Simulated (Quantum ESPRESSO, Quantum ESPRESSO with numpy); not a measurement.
# Strain and the band edges of Na3SBr (invented, antiperovskite type), part 2 of 2

Wanted: volume and shear deformation potentials of Na3SBr (invented, antiperovskite type), with elastic constants from the same runs. The cell was relaxed beforehand at this level; its volume lies 28.9 % under that of the starting entry.

Quantum ESPRESSO 7.5; DFT LDA, scalar-relativistic, plane waves, GBRV ultrasoft pseudopotentials.

So far. Step 6 (Ground state of the strained cell: uniform, -1 %): The run ends at a pressure of 0.73 GPa. Step 8 (Ground state of the strained cell: along z, +1 %): The run ends at a pressure of -0.26 GPa.

## (10) Ground state of the strained cell: along z, -1 %

The same strain reversed: the difference of the two runs gives the linear term.

The cell differs from the one that the last finished run ended in (c 5.157 → 5.055 Å).

File scf.in:

```
&CONTROL
  calculation = 'scf'
  prefix      = 'x'
  outdir      = './tmp'
  pseudo_dir  = './pseudo'
  tprnfor     = .true.
  tstress     = .true.
/
&SYSTEM
  ibrav       = 0
  nat         = 5
  ntyp        = 3
  ecutwfc     = 45.0
  ecutrho     = 270.0
  occupations = 'fixed'
  nbnd        = 22
/
&ELECTRONS
  conv_thr         = 1.0d-10
  mixing_beta      = 0.7
  electron_maxstep = 100
/
ATOMIC_SPECIES
 Br     79.9040  Br.upf
 S      32.0600  S.upf
 Na     22.9898  Na.upf
CELL_PARAMETERS angstrom
     5.105596298    0.000000000    0.000000000
     0.000000000    5.105596298    0.000000000
     0.000000000    0.000000000    5.054540335
ATOMIC_POSITIONS crystal
 Br     0.000000000   0.000000000   0.000000000
 S      0.500000000   0.500000000   0.500000000
 Na     0.500000000   0.500000000   0.000000000
 Na     0.500000000   0.000000000   0.500000000
 Na     0.000000000   0.500000000   0.500000000
K_POINTS automatic
 4 4 4 0 0 0
```

Command:

```console
$ OMP_NUM_THREADS=1 mpirun -n 4 pw.x -nk 4 -in scf.in > scf.out
```

Log:

```text
[banner, memory and clock lines left out]
Program PWSCF v.7.5

     Message from routine setup:
     using ibrav=0 with symmetry is DISCOURAGED, use correct ibrav instead

     G-vector sticks info

     bravais-lattice index     =            0
     lattice parameter (alat)  =       9.6482  a.u.
     unit-cell volume          =     889.1422 (a.u.)^3
     number of atoms/cell      =            5
     number of atomic types    =            3
     number of electrons       =        40.00
[...]
atom    5 type  3   force =     0.00000000    0.00000000    0.00000000

     Total force =     0.000000     Total SCF correction =     0.000000

     Computing stress (Cartesian axis) and pressure

          total   stress  (Ry/bohr**3)                   (kbar)     P=        2.15
[...]
0.00000000   0.00000173   0.00000000            0.00        0.25        0.00
   0.00000000   0.00000000   0.00004035            0.00        0.00        5.94

     XML data file, charge density, pseudopotentials, collected wavefunctions
[key lines of the parts left out:]
!    total energy              =    -356.46241859 Ry
convergence has been achieved in  11 iterations
```

It took 15 s on 4 MPI ranks of Intel Xeon Platinum 8488C (Sapphire Rapids), shared host; peak memory 0.16 GiB.

The run ends at a pressure of 0.21 GPa.

## (11) Strained cell: along z, -1 %

File bands.in:

```
&CONTROL
  verbosity = 'high'
  calculation = 'bands'
  prefix      = 'x'
  outdir      = './tmp'
  pseudo_dir  = './pseudo'
/
&SYSTEM
  nbnd = 29
  ibrav       = 0
  nat         = 5
  ntyp        = 3
  ecutwfc     = 45.0
  ecutrho     = 270.0
  occupations = 'fixed'
/
&ELECTRONS
  diago_full_acc = .true.
  diago_thr_init = 1.0d-9
  conv_thr         = 1.0d-10
  mixing_beta      = 0.7
  electron_maxstep = 100
/
ATOMIC_SPECIES
 Br     79.9040  Br.upf
 S      32.0600  S.upf
 Na     22.9898  Na.upf
CELL_PARAMETERS angstrom
     5.105596298    0.000000000    0.000000000
     0.000000000    5.105596298    0.000000000
     0.000000000    0.000000000    5.054540335
ATOMIC_POSITIONS crystal
 Br     0.000000000   0.000000000   0.000000000
 S      0.500000000   0.500000000   0.500000000
 Na     0.500000000   0.500000000   0.000000000
 Na     0.500000000   0.000000000   0.500000000
 Na     0.000000000   0.500000000   0.500000000
K_POINTS crystal
 2
   0.000000000  0.000000000  0.000000000 1
   0.000000000  0.000000000  0.000000000 1
```

Command:

```console
$ OMP_NUM_THREADS=1 mpirun -n 4 pw.x -nk 4 -in bands.in > bands.out
```

Log:

```text
[banner, memory and clock lines left out]
Program PWSCF v.7.5

     Atomic positions and unit cell read from directory:
     ./tmp/x.save/

     Message from routine setup:
     using ibrav=0 with symmetry is DISCOURAGED, use correct ibrav instead

     Message from routine divide_et_impera:
     suboptimal parallelization: some nodes have no k-points

     G-vector sticks info

     bravais-lattice index     =            0
     lattice parameter (alat)  =       9.6482  a.u.
     unit-cell volume          =     889.1422 (a.u.)^3
     number of atoms/cell      =            5
[...]
-48.3871 -48.3845 -48.3492 -20.9268 -20.9227 -20.9227 -20.9151 -20.8892
   -20.8892 -20.8578 -20.8578 -20.8336 -11.9547  -8.7207  -0.2301  -0.2301
    -0.2033   1.1554   1.1554   1.1624   3.5760   6.1660   6.2374   9.1264
     9.1900   9.1900  10.5874  10.5874  10.6449

          k = 0.0000 0.0000 0.0000 (  4529 PWs)   bands (ev):

   -48.3871 -48.3845 -48.3492 -20.9268 -20.9227 -20.9227 -20.9151 -20.8892
   -20.8892 -20.8578 -20.8578 -20.8336 -11.9547  -8.7207  -0.2301  -0.2301
    -0.2033   1.1554   1.1554   1.1624   3.5760   6.1660   6.2374   9.1264
     9.1900   9.1900  10.5874  10.5874  10.6449

     XML data file, pseudopotentials, collected wavefunctions
```

It took 3 s on 4 MPI ranks; peak memory 0.16 GiB.

From the highest filled level of the list; bands 1 to 20 are filled. Levels at the listed points:

```tsv
k1	k2	k3	band 18 (eV)	band 19 (eV)	band 20 (eV)	band 21 (eV)	band 22 (eV)	band 23 (eV)
0	0	0	-0.007	-0.007	0	2.414	5.004	5.075
0	0	0	-0.007	-0.007	0	2.414	5.004	5.075
```

## (12) Ground state of the strained cell: shear along [111], +1 %

A shear along [111] gives the trigonal potential and C44.

The cell differs from the one that the last finished run ended in (c 5.055 → 5.106 Å, α 90.0 → 88.8°, β 90.0 → 88.8°, γ 90.0 → 88.8°).

scf.in: that of step 10 with these lines changed.

```diff
@@ -27,5 +27,5 @@
 CELL_PARAMETERS angstrom
-     5.105596298    0.000000000    0.000000000
-     0.000000000    5.105596298    0.000000000
-     0.000000000    0.000000000    5.054540335
+     5.105596298    0.051055963    0.051055963
+     0.051055963    5.105596298    0.051055963
+     0.051055963    0.051055963    5.105596298
 ATOMIC_POSITIONS crystal
```

Command:

```console
$ OMP_NUM_THREADS=1 mpirun -n 4 pw.x -nk 4 -in scf.in > scf.out
```

Log:

```text
[banner, memory and clock lines left out]
Program PWSCF v.7.5

     Message from routine setup:
     using ibrav=0 with symmetry is DISCOURAGED, use correct ibrav instead

     G-vector sticks info

     bravais-lattice index     =            0
     lattice parameter (alat)  =       9.6491  a.u.
     unit-cell volume          =     897.8558 (a.u.)^3
     number of atoms/cell      =            5
     number of atomic types    =            3
     number of electrons       =        40.00
[...]
atom    5 type  3   force =     0.00000000   -0.00000000   -0.00000000

     Total force =     0.000000     Total SCF correction =     0.000000

     Computing stress (Cartesian axis) and pressure

          total   stress  (Ry/bohr**3)                   (kbar)     P=       -0.27
[...]
-0.00000877  -0.00000185  -0.00000877           -1.29       -0.27       -1.29
  -0.00000877  -0.00000877  -0.00000185           -1.29       -1.29       -0.27

     XML data file, charge density, pseudopotentials, collected wavefunctions
[key lines of the parts left out:]
!    total energy              =    -356.46238069 Ry
convergence has been achieved in  12 iterations
```

Run time: 14 s. Hardware: 4 MPI ranks; peak memory 0.16 GiB.

The run ends at a pressure of -0.03 GPa.

## (13) Strained cell: shear along [111], +1 %

bands.in: that of step 11 with these lines changed.

```diff
@@ -28,5 +28,5 @@
 CELL_PARAMETERS angstrom
-     5.105596298    0.000000000    0.000000000
-     0.000000000    5.105596298    0.000000000
-     0.000000000    0.000000000    5.054540335
+     5.105596298    0.051055963    0.051055963
+     0.051055963    5.105596298    0.051055963
+     0.051055963    0.051055963    5.105596298
 ATOMIC_POSITIONS crystal
```

Command:

```console
$ OMP_NUM_THREADS=1 mpirun -n 4 pw.x -nk 4 -in bands.in > bands.out
```

Log:

```text
[banner, memory and clock lines left out]
Program PWSCF v.7.5

     Atomic positions and unit cell read from directory:
     ./tmp/x.save/

     Message from routine setup:
     using ibrav=0 with symmetry is DISCOURAGED, use correct ibrav instead

     Message from routine divide_et_impera:
     suboptimal parallelization: some nodes have no k-points

     G-vector sticks info

     bravais-lattice index     =            0
     lattice parameter (alat)  =       9.6491  a.u.
     unit-cell volume          =     897.8558 (a.u.)^3
     number of atoms/cell      =            5
[...]
-48.4568 -48.4530 -48.4530 -21.0026 -20.9940 -20.9940 -20.9851 -20.9851
   -20.9792 -20.9320 -20.9299 -20.9299 -11.9996  -8.7698  -0.2823  -0.2823
    -0.2347   1.0372   1.1236   1.1236   3.4953   6.1348   6.1348   9.0801
     9.0801   9.1296  10.2318  10.6106  10.6106

          k = 0.0000 0.0000 0.0000 (  4585 PWs)   bands (ev):

   -48.4568 -48.4530 -48.4530 -21.0026 -20.9940 -20.9940 -20.9851 -20.9851
   -20.9792 -20.9320 -20.9299 -20.9299 -11.9996  -8.7698  -0.2823  -0.2823
    -0.2347   1.0372   1.1236   1.1236   3.4953   6.1348   6.1348   9.0801
     9.0801   9.1296  10.2318  10.6106  10.6106

     XML data file, pseudopotentials, collected wavefunctions
```

Wall time 2.8 s (4 MPI ranks); peak memory 0.16 GiB; 10 s of CPU time.

From the highest filled level of the list; bands 1 to 20 are filled. Levels at the listed points:

```tsv
k1	k2	k3	band 18 (eV)	band 19 (eV)	band 20 (eV)	band 21 (eV)	band 22 (eV)	band 23 (eV)
0	0	0	-0.0863	0	0	2.372	5.011	5.011
0	0	0	-0.0863	0	0	2.372	5.011	5.011
```

## (14) Ground state of the strained cell: shear along [111], -1 %

The opposite sign, so that central differences cancel the even orders.

The cell differs from the one that the last finished run ended in (α 88.8 → 91.1°, β 88.8 → 91.1°, γ 88.8 → 91.1°).

scf.in: that of step 12 with these lines changed.

```diff
@@ -27,5 +27,5 @@
 CELL_PARAMETERS angstrom
-     5.105596298    0.051055963    0.051055963
-     0.051055963    5.105596298    0.051055963
-     0.051055963    0.051055963    5.105596298
+     5.105596298   -0.051055963   -0.051055963
+    -0.051055963    5.105596298   -0.051055963
+    -0.051055963   -0.051055963    5.105596298
 ATOMIC_POSITIONS crystal
```

Command:

```console
$ OMP_NUM_THREADS=1 mpirun -n 4 pw.x -nk 4 -in scf.in > scf.out
```

Log:

```text
[banner, memory and clock lines left out]
Program PWSCF v.7.5

     Message from routine setup:
     using ibrav=0 with symmetry is DISCOURAGED, use correct ibrav instead

     G-vector sticks info

     bravais-lattice index     =            0
     lattice parameter (alat)  =       9.6491  a.u.
     unit-cell volume          =     897.8522 (a.u.)^3
     number of atoms/cell      =            5
     number of atomic types    =            3
     number of electrons       =        40.00
[...]
atom    5 type  3   force =    -0.00000000   -0.00000000   -0.00000000

     Total force =     0.000000     Total SCF correction =     0.000000

     Computing stress (Cartesian axis) and pressure

          total   stress  (Ry/bohr**3)                   (kbar)     P=       -0.27
[...]
0.00000946  -0.00000183   0.00000946            1.39       -0.27        1.39
   0.00000946   0.00000946  -0.00000183            1.39        1.39       -0.27

     XML data file, charge density, pseudopotentials, collected wavefunctions
[key lines of the parts left out:]
!    total energy              =    -356.46236403 Ry
convergence has been achieved in  11 iterations
```

Elapsed: 13 s, on 4 MPI ranks; peak memory 0.17 GiB; 51 s of CPU time.

The run ends at a pressure of -0.03 GPa.

## (15) Strained cell: shear along [111], -1 %

bands.in: that of step 13 with these lines changed.

```diff
@@ -28,5 +28,5 @@
 CELL_PARAMETERS angstrom
-     5.105596298    0.051055963    0.051055963
-     0.051055963    5.105596298    0.051055963
-     0.051055963    0.051055963    5.105596298
+     5.105596298   -0.051055963   -0.051055963
+    -0.051055963    5.105596298   -0.051055963
+    -0.051055963   -0.051055963    5.105596298
 ATOMIC_POSITIONS crystal
```

Command:

```console
$ OMP_NUM_THREADS=1 mpirun -n 4 pw.x -nk 4 -in bands.in > bands.out
```

Log:

```text
[banner, memory and clock lines left out]
Program PWSCF v.7.5

     Atomic positions and unit cell read from directory:
     ./tmp/x.save/

     Message from routine setup:
     using ibrav=0 with symmetry is DISCOURAGED, use correct ibrav instead

     Message from routine divide_et_impera:
     suboptimal parallelization: some nodes have no k-points

     G-vector sticks info

     bravais-lattice index     =            0
     lattice parameter (alat)  =       9.6491  a.u.
     unit-cell volume          =     897.8522 (a.u.)^3
     number of atoms/cell      =            5
[...]
-48.4567 -48.4530 -48.4530 -20.9996 -20.9996 -20.9912 -20.9869 -20.9812
   -20.9812 -20.9313 -20.9313 -20.9293 -11.9994  -8.7697  -0.2986  -0.2502
    -0.2502   1.0634   1.0634   1.1582   3.4952   6.1349   6.1349   9.0817
     9.1039   9.1039  10.3598  10.3598  10.7328

          k = 0.0000 0.0000 0.0000 (  4601 PWs)   bands (ev):

   -48.4567 -48.4530 -48.4530 -20.9996 -20.9996 -20.9912 -20.9869 -20.9812
   -20.9812 -20.9313 -20.9313 -20.9293 -11.9994  -8.7697  -0.2986  -0.2502
    -0.2502   1.0634   1.0634   1.1582   3.4952   6.1349   6.1349   9.0817
     9.1039   9.1039  10.3598  10.3598  10.7328

     XML data file, pseudopotentials, collected wavefunctions
```

Elapsed: 2.8 s, on 4 MPI ranks; peak memory 0.16 GiB; 10 s of CPU time.

From the highest filled level of the list; bands 1 to 20 are filled. Levels at the listed points:

```tsv
k1	k2	k3	band 18 (eV)	band 19 (eV)	band 20 (eV)	band 21 (eV)	band 22 (eV)	band 23 (eV)
0	0	0	-0.0948	-0.0948	0	2.337	4.977	4.977
0	0	0	-0.0948	-0.0948	0	2.337	4.977	4.977
```

## (16) Deformation potentials

Levels of different cells share no zero. Differences between bands need none; single edges are taken against the potential at the nuclei and a deep semicore band.

This step: DFT LDA, scalar-relativistic, plane waves, GBRV ultrasoft pseudopotentials (Quantum ESPRESSO with numpy post-processing).

Numbers from this step:

| Property | Result |
| --- | --- |
| bulk modulus | 23.6 GPa |
| conduction volume potential | 0.002 eV, from the deepest semicore band |
| valence volume potential | 1.518 eV, from the deepest semicore band |
| C11 | 59.4 GPa |
| C12 | 5.5 GPa |
| C44 | 6.7 GPa |
| shear deformation potential b | -0.201 eV (Bir-Pikus, valence band at Γ) |
| shear deformation potential d | -1.743 eV (Bir-Pikus, valence band at Γ) |
| effective acoustic potentials | 0, 2.62 eV, electrons and holes, as the scattering model takes them: the volume part, with a shear part where a uniaxial potential or b and d were obtained; below cubic symmetry the r.m.s. over the strain directions that were run, each counted once |
| volume deformation potential of the gap | -1.516 eV, dE_gap/dlnV |
| pressure coefficient of the gap | 64.3 meV/GPa |

Central differences at +-0.01; hydro per unit volume strain; trig: xy = yz = xz; mean over a degenerate set; potential at the nuclei: smooth potential under a Gaussian of 0.2 Å, mean over atoms; neither reference gives absolute potentials. Deformation, by row:

```tsv
strain	band	point	kx (Å⁻¹)	ky (Å⁻¹)	kz (Å⁻¹)	dE/d(strain), from the electrostatic potential at the nuclei (eV)	the same from the deepest semicore band (eV)	lowest branch less the mean (eV)	highest branch less the mean (eV)
hydro	conduction	Γ	0	0	0	-0.633	0.002	-	-
hydro	valence	Γ	0	0	0	0.884	1.518	0	0
zz	conduction	Γ	0	0	0	-0.631	0.588	-	-
zz	valence	Γ	0	0	0	0.883	2.102	-0.403	0.201
trig	conduction	Γ	0	0	0	0.014	0.009	-	-
trig	valence	Γ	0	0	0	-0.002	-0.007	-6.037	3.018
```

One per cent more volume, by uniform scaling, moves the gap of 2.40 eV by -15 meV.

## (17) Results

```
bulk modulus                            : 23.6 GPa
conduction volume potential             : 0.002 eV, from the deepest semicore band
valence volume potential                : 1.518 eV, from the deepest semicore band
C11                                     : 59.4 GPa
C12                                     : 5.5 GPa
C44                                     : 6.7 GPa
shear deformation potential b           : -0.201 eV (Bir-Pikus, valence band at Γ)
shear deformation potential d           : -1.743 eV (Bir-Pikus, valence band at Γ)
effective acoustic potentials           : 0, 2.62 eV, electrons and holes, as the scattering model takes them: the volume part, with a shear part where a uniaxial potential or b and d were obtained; below cubic symmetry the r.m.s. over the strain directions that were run, each counted once
volume deformation potential of the gap : -1.516 eV, dE_gap/dlnV
pressure coefficient of the gap         : 64.3 meV/GPa
```

What this shows: The gap changes by -1.52 eV per unit of uniform volume strain, and by 64 meV per GPa of hydrostatic pressure. Uniform shrinking of the cell opens the gap. Differences between bands need no reference. Shifts of a single edge depend on the reference, and neither one used here is absolute. Spin–orbit coupling is left out, which can shift and split bands of the heavier elements. The structure was built on a prototype and is not known to exist; its stability against other structures was not tested. A zone-centre mode is imaginary: this structure is unstable and would distort.

[Launcher and loader lines and one remark on files are left out of these logs.]

[Logs are printed without paths, hosts, clocks, repeated set-up lines and the standing remarks that a program may print on its own settings, such as how far it seeks lower states.]

[Hosts, paths, dates, database ids (printed as entryN), source tags and the programs' standing remarks are cut or masked in the printed files.]
